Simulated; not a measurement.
# Tl8Br7Cl (Cl on 12 % of the Br sites, one arrangement): spectral function in the small cell's zone, part 2 of 3

Wanted: the spectral function A(k,E) of Tl8Br7Cl (Cl on 12 % of the Br sites, one arrangement) along the parent's path. Spin–orbit coupling is left out of the bands unless a step names it.

DFT, PBE, plane-wave PAW, default files, scalar-relativistic.

So far: Starting point; Relaxing the atoms.

The structure was built from a prototype and need not be the compound's stable phase.

### Step 3. Effective bands

The supercell folds the bands of 4 small cells together. Projecting each state on the small cell's wave vectors undoes that and gives the initial-state part of what angle-resolved photoemission maps, without matrix elements.

input.yaml

```yaml
crystal:
  lattice:
    - [-2.2004954792, -6.2083640668, 0.0]
    - [8.8019819166, 0.0, 0.0]
    - [4.4009909583, 0.0, 9.8798441075]
  atoms:
    - { symbol: Tl, position: [0.2264355277, 0.2483127914, 0.1292467121] }
    - { symbol: Tl, position: [0.2267606433, 0.7352660797, 0.1299002546] }
    - { symbol: Tl, position: [0.2267606433, 0.4901663343, 0.6200997454] }
    - { symbol: Tl, position: [0.2264355277, 1.0025595035, 0.6207532879] }
    - { symbol: Tl, position: [0.7760480254, 0.0070020476, 0.375] }
    - { symbol: Tl, position: [0.7604525988, 0.5024804281, 0.375] }
    - { symbol: Tl, position: [0.7748297898, 0.2560195898, 0.8754762736] }
    - { symbol: Tl, position: [0.7748297898, 0.7564958634, 0.8745237264] }
    - { symbol: Br, position: [0.2702567431, 0.8797132923, 0.375] }
    - { symbol: Cl, position: [0.2766744656, 0.3816354659, 0.375] }
    - { symbol: Br, position: [0.2678936523, 0.1269157419, 0.879999716] }
    - { symbol: Br, position: [0.2678936523, 0.6319154579, 0.870000284] }
    - { symbol: Br, position: [0.7303944949, 0.3702912435, 0.1254695203] }
    - { symbol: Br, position: [0.7319699755, 0.8699163954, 0.1256326061] }
    - { symbol: Br, position: [0.7319699755, 0.6205490015, 0.6243673939] }
    - { symbol: Br, position: [0.7303944949, 0.1207607638, 0.6245304797] }
kpoints:
  mp_grid: { grid: [4, 4, 4] }
scf:
  occupations: { method: fermi_dirac, width: 0.02 }
  n_extra_bands: 27
hamiltonian:
  xc: pbe
  pseudopotentials: { kind: paw }
output:
  forces: true
  stress: true
  efg: { contact_densities: true }
  dos:
    projected: true
    de: 0.05
    e_range: [-30, 12]
    method: { smearing: { sigma: 0.1, scheme: gaussian } }
  eigenstates:
    kpoints:
      - [0.0, 0.0, 0.0]
      - [-0.08333333, 0.0, 0.0]
      - [-0.16666667, 0.0, 0.0]
      - [-0.25, 0.0, 0.0]
      - [-0.33333333, 0.0, 0.0]
      - [-0.41666667, 0.0, 0.0]
      # [... 22 more points ...]
      - [-0.07035175, 0.281407, 0.1407035]
      - [-0.281407, 0.125628, -0.437186]
    e_range: [-9.0, 7.0]
    unfold: { supercell_matrix: [[0, -1, 0], [2, 2, 0], [1, 1, 2]] }
```

On the command line:

```sh
$ dft run input.yaml --threads 8 --pin off --max-ram 12288MiB --backend cpu --events-out ev --progress --plain --runs-dir out
```

Numbers of over 12 decimals in the logs are rounded to 6 here.

Log:

```text
[...]
Tl: output.efg is read without spin–orbit coupling, which moves field gradients at and beside such atoms by some per cent and up to a factor of two; PAW files take it under magnetization.noncollinear and magnetization.spin_orbit
[...]
Crystal: 16 atoms, lattice volume = 539.893 Å³
Basis set: ecut = 420 eV, 10547 PW (Γ), exchange–correlation on 90×120×150 points (8 copies of the dense FFT grid, shifted against one another)
Bands: 107, of which v1, the nominal top of the filled ones, is band 80 counted from 1 (79 counted from 0)
Symmetry: 2 space group operations
[...]
k-points: 24 of 64 (time reversal used)
[...]
SCF iter   1: F=—  HF=-112128.935017 eV  |F-HF|=—  |Δ(HF+E_count)|=         —  Δρ=7.52e-4  dr2=1.01e-2  ethr=1.77e-3  ⟨swp⟩=7.4  Hψ=10847  notcnv=0  defer=53
[...]
SCF iter   6: F=-112128.924409 eV  HF=-112128.924409 eV  |F-HF|=5.37e-8  |Δ(HF+E_count)|=   1.07e-6  Δρ=2.70e-6  dr2=6.38e-8  ethr=6.25e-11  ⟨swp⟩=13.2  Hψ=15255  notcnv=0
SCF 1 converged in 6 iterations: F = -112128.924409 eV  dr2 = 6.38e-8
[...]
NSCF: frozen V_eff on 30 k-points
SCF converged after 6 iterations
Free energy (F): -112128.924409 eV
[...]
Internal energy: -112128.924409 eV  (E = F + TS)
E sigma→0 (E₀):  -112128.924409 eV
Fermi energy:    5.395841 eV
[...]
--- Forces (eV/Å), atoms counted from 1 ---
  atom   1  Tl    -0.00669435     0.00192218    -0.00949646
  atom   2  Tl     0.00617232     0.00871210    -0.00036831
  atom   3  Tl     0.00617232     0.00871210     0.00036831
  atom   4  Tl    -0.00669435     0.00192218     0.00949646
  atom   5  Tl    -0.01033506     0.01157021    -0.00000000
  atom   6  Tl     0.01067594    -0.00233814     0.00000000
  atom   7  Tl     0.00002680     0.00022964     0.00329245
  atom   8  Tl     0.00002680     0.00022964    -0.00329245
  atom   9  Br     0.00462162    -0.01456518     0.00000000
  atom  10  Cl    -0.00377247    -0.00917079     0.00000000
  atom  11  Br     0.00004533     0.00315196     0.00026922
  atom  12  Br     0.00004533     0.00315196    -0.00026922
  atom  13  Br    -0.00329458    -0.00880789    -0.00160194
  atom  14  Br     0.00315340     0.00202774     0.00431933
  atom  15  Br     0.00315340     0.00202774    -0.00431933
  atom  16  Br    -0.00329458    -0.00880789     0.00160194
  max |Σ_I F_I| component: 3.25e-5 eV/Å
--- Stress (GPa, compression-positive) ---
        0.942978       0.003015       0.000000
        0.003015       1.014584       0.000000
        0.000000       0.000000       1.008146
  P = ⅓ Tr σ = 0.9886 GPa (9.886 kbar)
--- PAW observables at the nuclei: V_zz in 10²¹ V/m², potentials from the cell's mean, atoms counted from 1 ---
  atom   1  Tl V_zz =    +3.777214   η = 0.6570   by run symmetry: allowed
            electrostatic potential = -17129.130664 V   contact ρ = 15284031.810267 e/Å³
  atom   2  Tl V_zz =    +3.680496   η = 0.6249   by run symmetry: allowed
            electrostatic potential = -17129.153555 V   contact ρ = 15284034.418128 e/Å³
  atom   3  Tl V_zz =    +3.680496   η = 0.6249   by run symmetry: allowed
            electrostatic potential = -17129.153555 V   contact ρ = 15284034.418128 e/Å³
  atom   4  Tl V_zz =    +3.777214   η = 0.6570   by run symmetry: allowed
            electrostatic potential = -17129.130664 V   contact ρ = 15284031.810267 e/Å³
  atom   5  Tl V_zz =    +2.905608   η = 0.0128   by run symmetry: allowed
            electrostatic potential = -17129.130150 V   contact ρ = 15284027.810722 e/Å³
  atom   6  Tl V_zz =    +2.517217   η = 0.6986   by run symmetry: allowed
            electrostatic potential = -17129.184974 V   contact ρ = 15284031.121223 e/Å³
  atom   7  Tl V_zz =    +2.829476   η = 0.3287   by run symmetry: allowed
            electrostatic potential = -17129.167541 V   contact ρ = 15284032.460942 e/Å³
  atom   8  Tl V_zz =    +2.829476   η = 0.3287   by run symmetry: allowed
            electrostatic potential = -17129.167541 V   contact ρ = 15284032.460942 e/Å³
  atom   9  Br V_zz =    +0.516233   η = 0.7529   by run symmetry: allowed
            electrostatic potential = -4908.475952 V   contact ρ = 293243.751872 e/Å³
  atom  10  Cl V_zz =    -0.635494   η = 0.6283   by run symmetry: allowed
            electrostatic potential = -1777.232373 V   contact ρ = 24096.371661 e/Å³
  atom  11  Br V_zz =    +1.427246   η = 0.6747   by run symmetry: allowed
            electrostatic potential = -4908.527617 V   contact ρ = 293243.614570 e/Å³
  atom  12  Br V_zz =    +1.427246   η = 0.6747   by run symmetry: allowed
            electrostatic potential = -4908.527617 V   contact ρ = 293243.614570 e/Å³
  atom  13  Br V_zz =    -1.253921   η = 0.6760   by run symmetry: allowed
            electrostatic potential = -4908.455806 V   contact ρ = 293243.899082 e/Å³
  atom  14  Br V_zz =    +1.298850   η = 0.8392   by run symmetry: allowed
            electrostatic potential = -4908.485930 V   contact ρ = 293243.815607 e/Å³
  atom  15  Br V_zz =    +1.298850   η = 0.8392   by run symmetry: allowed
            electrostatic potential = -4908.485930 V   contact ρ = 293243.815607 e/Å³
  atom  16  Br V_zz =    -1.253921   η = 0.6760   by run symmetry: allowed
            electrostatic potential = -4908.455806 V   contact ρ = 293243.899082 e/Å³
--- Band table (eV; the first three rows and the last of 24) ---
  k-point 0: bands = [... 76 lower, 3.5337, 3.5836, 4.0562, 4.1859, 7.5745, 7.5926, 7.8771, 7.9449, ... 23 higher]
  k-point 1: bands = [... 76 lower, 3.3979, 3.8101, 3.8883, 3.9689, 7.2765, 7.5956, 7.6150, 7.9455, ... 23 higher]
  k-point 2: bands = [... 76 lower, 3.4699, 3.5080, 3.7400, 4.0181, 6.9711, 7.3496, 7.6680, 7.9661, ... 23 higher]
  k-point 23: bands = [... 76 lower, 3.5949, 3.7832, 3.8855, 3.9275, 7.4678, 7.5098, 7.5395, 7.6128, ... 23 higher]
```

The job ended after 28 s (8 threads of INTEL XEON PLATINUM 8581C at 2.10GHz (Emerald Rapids), shared host; peak memory 3.5 GiB).

Numbers from this step:

```
pressure                                       : 0.9886 GPa
gap on the k-mesh                              : 2.208 eV
zero of energy                                 : valence-band maximum
share of occupied states in no projected shell : 0.0013 of the occupied states in the window
```

A(k,E), total over k along the path and E. Zero: valence-band maximum.

Values in eV⁻¹, 12 rows by 16 columns, each cell a mean:
```
2.5 2.2 2.2 1.0 0.8 0.4 1.2 2.7 2.2 0.9 0.3 0.9 1.6 1.5 1.7 0.7
1.6 1.6 1.9 1.8 0.8 1.2 1.8 1.7 2.2 2.5 3.0 2.3 1.7 1.5 1.5 2.5
0.3 0.9 0.5 1.6 1.7 1.6 1.2 0.3 0.5 1.2 1.5 1.6 1.4 1.4 0.8 0.1
0.0 0.1 0.3 0.6 1.3 1.2 0.4 0.0 0.0 0.2 0.4 0.0 0.0 0.0 0.8 1.6
0.0 0.0 0.0 0.0 0.1 0.1 0.0 0.0 0.0 0.0 0.0 0.0 0.0 0.0 0.0 0.1
0.1 0.1 0.1 0.3 0.9 0.6 0.1 0.1 0.1 0.4 1.4 0.2 0.0 0.0 0.2 1.6
2.4 2.3 2.6 2.5 3.1 2.8 3.1 2.6 3.1 3.0 1.7 2.2 1.6 2.0 2.8 3.0
2.1 2.4 2.2 1.9 1.1 1.5 1.6 1.6 1.5 1.7 2.0 2.8 3.0 2.4 2.0 0.6
1.0 0.7 0.4 0.2 0.1 0.2 1.0 1.2 0.8 0.1 0.1 0.1 0.5 0.9 0.1 0.0
0.8 0.9 1.1 1.1 1.0 1.0 0.9 0.7 1.1 1.5 1.5 1.8 1.2 1.7 1.5 1.5
0.0 0.0 0.1 0.2 0.8 0.3 0.0 0.0 0.0 0.0 0.1 0.0 0.0 0.0 0.1 0.4
0.0 0.0 0.0 0.0 0.0 0.0 0.0 0.0 0.0 0.0 0.0 0.0 0.0 0.0 0.0 0.0
```
Columns: k along the path (Å⁻¹) from 0 to 4.00 (not evenly spaced); rows upwards: E (eV) from -7.59 to 6.82.

Peaks of A(k,E) at the labelled points: for each region the eleven nearest the zero at most, each over 6 % of that point's highest, and the highest may be left out; weight and spread sum the levels within three half widths or 0.3 eV, so near peaks share levels. Peaks of the spectral function, the first 40 of 86 rows:

```
  point  weight on  E (eV)  A (1/eV)  weight near the peak  rms spread of levels (eV)
      Γ      total   -4.41     6.172                 0.984                          0
      Γ      total   -3.59     6.272                 0.983                          0
      Γ      total   -2.85      6.33                 0.986                          0
      Γ      total   -2.39     5.669                  1.01                      0.056
      Γ      total   -1.47     12.33                 2.849                      0.082
      Γ      total   -1.15     2.017                 1.182                      0.079
      Γ      total   -1.01      6.32                 1.211                       0.09
      Γ      total    4.67     5.926                 0.958                      0.024
      Γ      total    5.39     6.476                 1.009                      0.016
      Γ      total    5.79     5.629                 1.006                      0.039
      Γ      total    6.13     6.517                 1.193                      0.104
      Y      total   -5.01     4.247                 1.002                      0.045
      Y      total   -4.95     3.834                 1.002                      0.045
      Y      total   -3.99     5.969                 0.994                       0.01
      Y      total   -1.87     11.48                 2.961                      0.083
      Y      total   -1.31     2.475                  1.16                      0.133
      Y      total   -1.13     4.746                 1.095                      0.096
      Y      total   -0.83     6.413                 2.588                      0.172
      Y      total   -0.69     7.058                 1.891                      0.067
      Y      total    3.23     6.064                 0.962                          0
      Y      total    4.81     6.927                 1.966                      0.073
      Y      total    4.93     6.911                 1.936                      0.066
    C_0      total   -1.93     5.274                 1.053                       0.06
    C_0      total   -1.49     7.194                 2.694                      0.113
    C_0      total   -1.37     7.638                 2.922                      0.129
    C_0      total   -1.19     4.691                  2.02                      0.102
    C_0      total   -0.79     0.657                 0.069                      0.073
    C_0      total   -0.39     7.173                 1.965                      0.061
    C_0      total   -0.31     7.375                  1.94                      0.053
    C_0      total    2.53     6.323                  0.99                          0
    C_0      total    3.11     6.511                 1.985                      0.133
    C_0      total    3.39     5.306                 1.985                      0.133
    C_0      total    3.93     5.866                  1.01                       0.02
SIGMA_0      total   -1.93     5.274                 1.053                       0.06
SIGMA_0      total   -1.49     7.194                 2.694                      0.113
SIGMA_0      total   -1.37     7.638                 2.922                      0.129
SIGMA_0      total   -1.19     4.691                  2.02                      0.102
SIGMA_0      total   -0.79     0.657                 0.069                      0.073
SIGMA_0      total   -0.39     7.173                 1.965                      0.061
SIGMA_0      total   -0.31     7.375                  1.94                      0.053
```

Edge weights, by row:

```
state (among the solved points)  E (eV)      k1      k2   k3  weight
                    valence top  -0.019     0.5     0.5  0.5   0.987
              conduction bottom   2.243  0.2111  0.2111    0   0.991
```

The DOS has structure finer than the step of the table below, so its rows give means over 1 eV, whole bins alone (the curve runs from -15.5 to 7.23 eV). Peaks (eV: height): total -13.5: 55.1, -9.9: 335; Tl 5d -9.9: 333; Br 4p -4.2: 3.18, -1.3: 26.4; Tl 6s -4.9: 10.2, -4.1: 9.64, -0.8: 4.74; Tl 6p 3.3: 11.9, 4.1: 11.4, 5.2: 14.0, 6.1: 12.5.

DOS against E, zero at the valence-band maximum; means over each step; 7 of 8 lines; values in states/eV/cell:

```
E (eV)    total    Tl 5d    Br 4p    Tl 6s   Tl 6p    Cl 3p    Br 4s
   -14     8.61   0.0765  0.00273   0.0945   0.829   3.0e-4     6.01
   -13     7.39   0.0876  0.00179   0.0352   0.641   2.2e-4     6.39
   -12        0        0        0        0       0        0        0
   -11        0        0        0        0       0        0        0
   -10     80.0     79.5    0.183   0.0217  0.0559   0.0257    0.138
    -9   0.0304   0.0302   3.3e-5        0  2.2e-5   7.9e-6   1.4e-4
    -8        0        0        0        0       0        0        0
    -7        0        0        0        0       0        0        0
    -6  0.00439        0  0.00104  0.00300  1.8e-4   1.3e-4        0
    -5     9.27   0.0301     1.85     6.40   0.542    0.266    0.147
    -4     6.72   0.0141     1.38     4.49   0.494    0.230   0.0904
    -3     2.19  0.00622     1.29   0.0525   0.572    0.254  0.00473
    -2     20.0   0.0892     13.4    0.472    2.89     3.03   0.0645
    -1     21.8   0.0949     16.6     2.56   0.992     1.44   0.0393
     0     4.01  0.00781     2.61    1.000   0.172    0.186   0.0123
     1        0        0        0        0       0        0        0
     2    0.359        0   0.0117  0.00509   0.285  0.00162   0.0423
     3     7.25  0.00847    0.483    0.228    5.69   0.0678    0.497
     4     11.8   0.0139     1.29    0.290    9.24    0.172    0.330
     5     12.5  0.00764     1.37    0.135    10.2    0.152   0.0870
     6     13.3  0.00663     1.04    0.110    10.4    0.109   0.0781
```

Sums over each group's atoms; a table of it gives point samples, which can step over narrow peaks. Table of DOS of the group by E, zero at the valence-band maximum; values in states/eV:

```
E (eV)  Tl: Tl 5d  Br: Br 4p  Tl: Tl 6s  Tl: Tl 6p  Cl: Cl 3p  Br: Br 4s  Cl: Cl 3s
   -15          0          0          0          0          0          0          0
   -14    0.00104     1.1e-4    0.00651     0.0202     1.6e-5     0.0925      0.123
   -13          0          0          0     2.4e-5          0     3.6e-4          0
   -12          0          0          0          0          0          0          0
   -11          0          0          0          0          0          0          0
   -10        117      0.314     0.0351     0.0909     0.0408      0.120     0.0151
    -9          0          0          0          0          0          0          0
    -8          0          0          0          0          0          0          0
    -7          0          0          0          0          0          0          0
    -6          0          0          0          0          0          0          0
    -5     0.0493       2.83       9.53      0.749      0.405      0.202     0.0263
    -4     0.0214       2.32       7.51      0.790      0.398      0.149     0.0173
    -3     8.3e-4      0.206    0.00501     0.0994     0.0363     4.2e-4     4.2e-5
    -2     0.0864       13.9      0.476       3.26       3.18     0.0754    0.00684
    -1     0.0620       12.6       2.55      0.797      0.842     0.0217    0.00246
     0    0.00121      0.576      0.277     0.0397     0.0372    0.00365     4.8e-4
     1          0          0          0          0          0          0          0
     2          0    0.00113     5.9e-4     0.0461     1.6e-4    0.00755     8.4e-4
     3    0.00679      0.396      0.205       4.62     0.0552      0.486     0.0497
     4     0.0130       1.26      0.275       8.46      0.178      0.287     0.0309
     5    0.00811       1.61      0.144       12.2      0.182     0.0911    0.00853
     6    0.00774       1.19      0.100       10.8      0.129     0.0838    0.00900
     7     4.3e-4     0.0722    0.00671      0.800    0.00779    0.00315     4.7e-4
```

This run's widths, added to any smearing of the DOS itself: Gaussian 0.2 eV, Lorentzian 0.1 eV plus 0.03 an eV of depth. Table of intensity by binding energy, zero at the valence-band maximum; values in % of the maximum within 13 eV:

```
binding energy (eV)  21.2 eV  40.8 eV  1486.7 eV  5414.7 eV  9251.7 eV
                 -1    0.773   0.0510     0.0959     0.0887     0.0977
                  0     7.04    0.128      0.544      0.494      0.596
                  1     66.6    0.808       4.44       3.57       4.00
                  2     70.0    0.871       4.29       3.21       3.38
                  3     5.86    0.174      0.489      0.440      0.506
                  4     11.2    0.292       1.48       2.11       3.25
                  5     12.8    0.394       1.85       2.68       4.12
                  6    0.733    0.345      0.422      0.456      0.521
                  7    0.277    0.614      0.647      0.658      0.680
                  8    0.162     1.45       1.47       1.48       1.50
                  9        -     6.86       6.88       6.89       6.91
                 10        -     81.3       81.3       81.3       81.3
                 11        -     3.88       3.95       3.98       4.02
                 12        -     1.11       1.30       1.37       1.48
                 13        -    0.627       2.15       2.75       3.66
                 14        -    0.427       2.08       2.65       3.56
                 15        -    0.205      0.399      0.469      0.580
```

Maxima picked by a test of local sharpness, so broad peaks and shoulders can be missing; peaks within 0.45 eV of a curve's cut are left out. Valence peaks, by row:

```
photon energy (eV)  binding energy (eV)  height (% of the maximum within 13 eV)  main shell  its share (%)
              21.2                4.894                                   13.45       Br 4p          71.04
              21.2                4.144                                   13.06       Br 4p          71.17
              21.2                1.344                                     100       Br 4p          89.93
              40.8                9.844                                     100       Tl 5d          99.98
              1487                13.49                                   6.311       Br 4s          79.44
              1487                9.844                                     100       Tl 5d          99.81
              1487                1.294                                   6.324       Br 4p          89.11
              5415                13.49                                   8.422       Br 4s           84.4
              5415                9.844                                     100       Tl 5d          99.78
              5415                1.294                                   4.633       Br 4p          83.94
              9252                13.49                                   11.64       Br 4s          87.05
              9252                9.844                                     100       Tl 5d          99.71
              9252                4.894                                   4.386       Tl 6s          79.16
              9252                1.294                                   4.744       Br 4p          78.31
```

(Part 2 of 3 ends here.)

[Logs are printed without paths, hosts, clocks, repeated set-up lines and the standing remarks that a program may print on its own settings, such as how far it seeks lower states.]

[Hosts, paths, dates, database ids (printed as entryN), source tags and the programs' standing remarks are cut or masked in the printed files.]

[Maps of the electrostatic potential energy from the program leave out the sawtooth potential of an applied field or a dipole correction, so their vacuum need not be flat; work functions include it.]
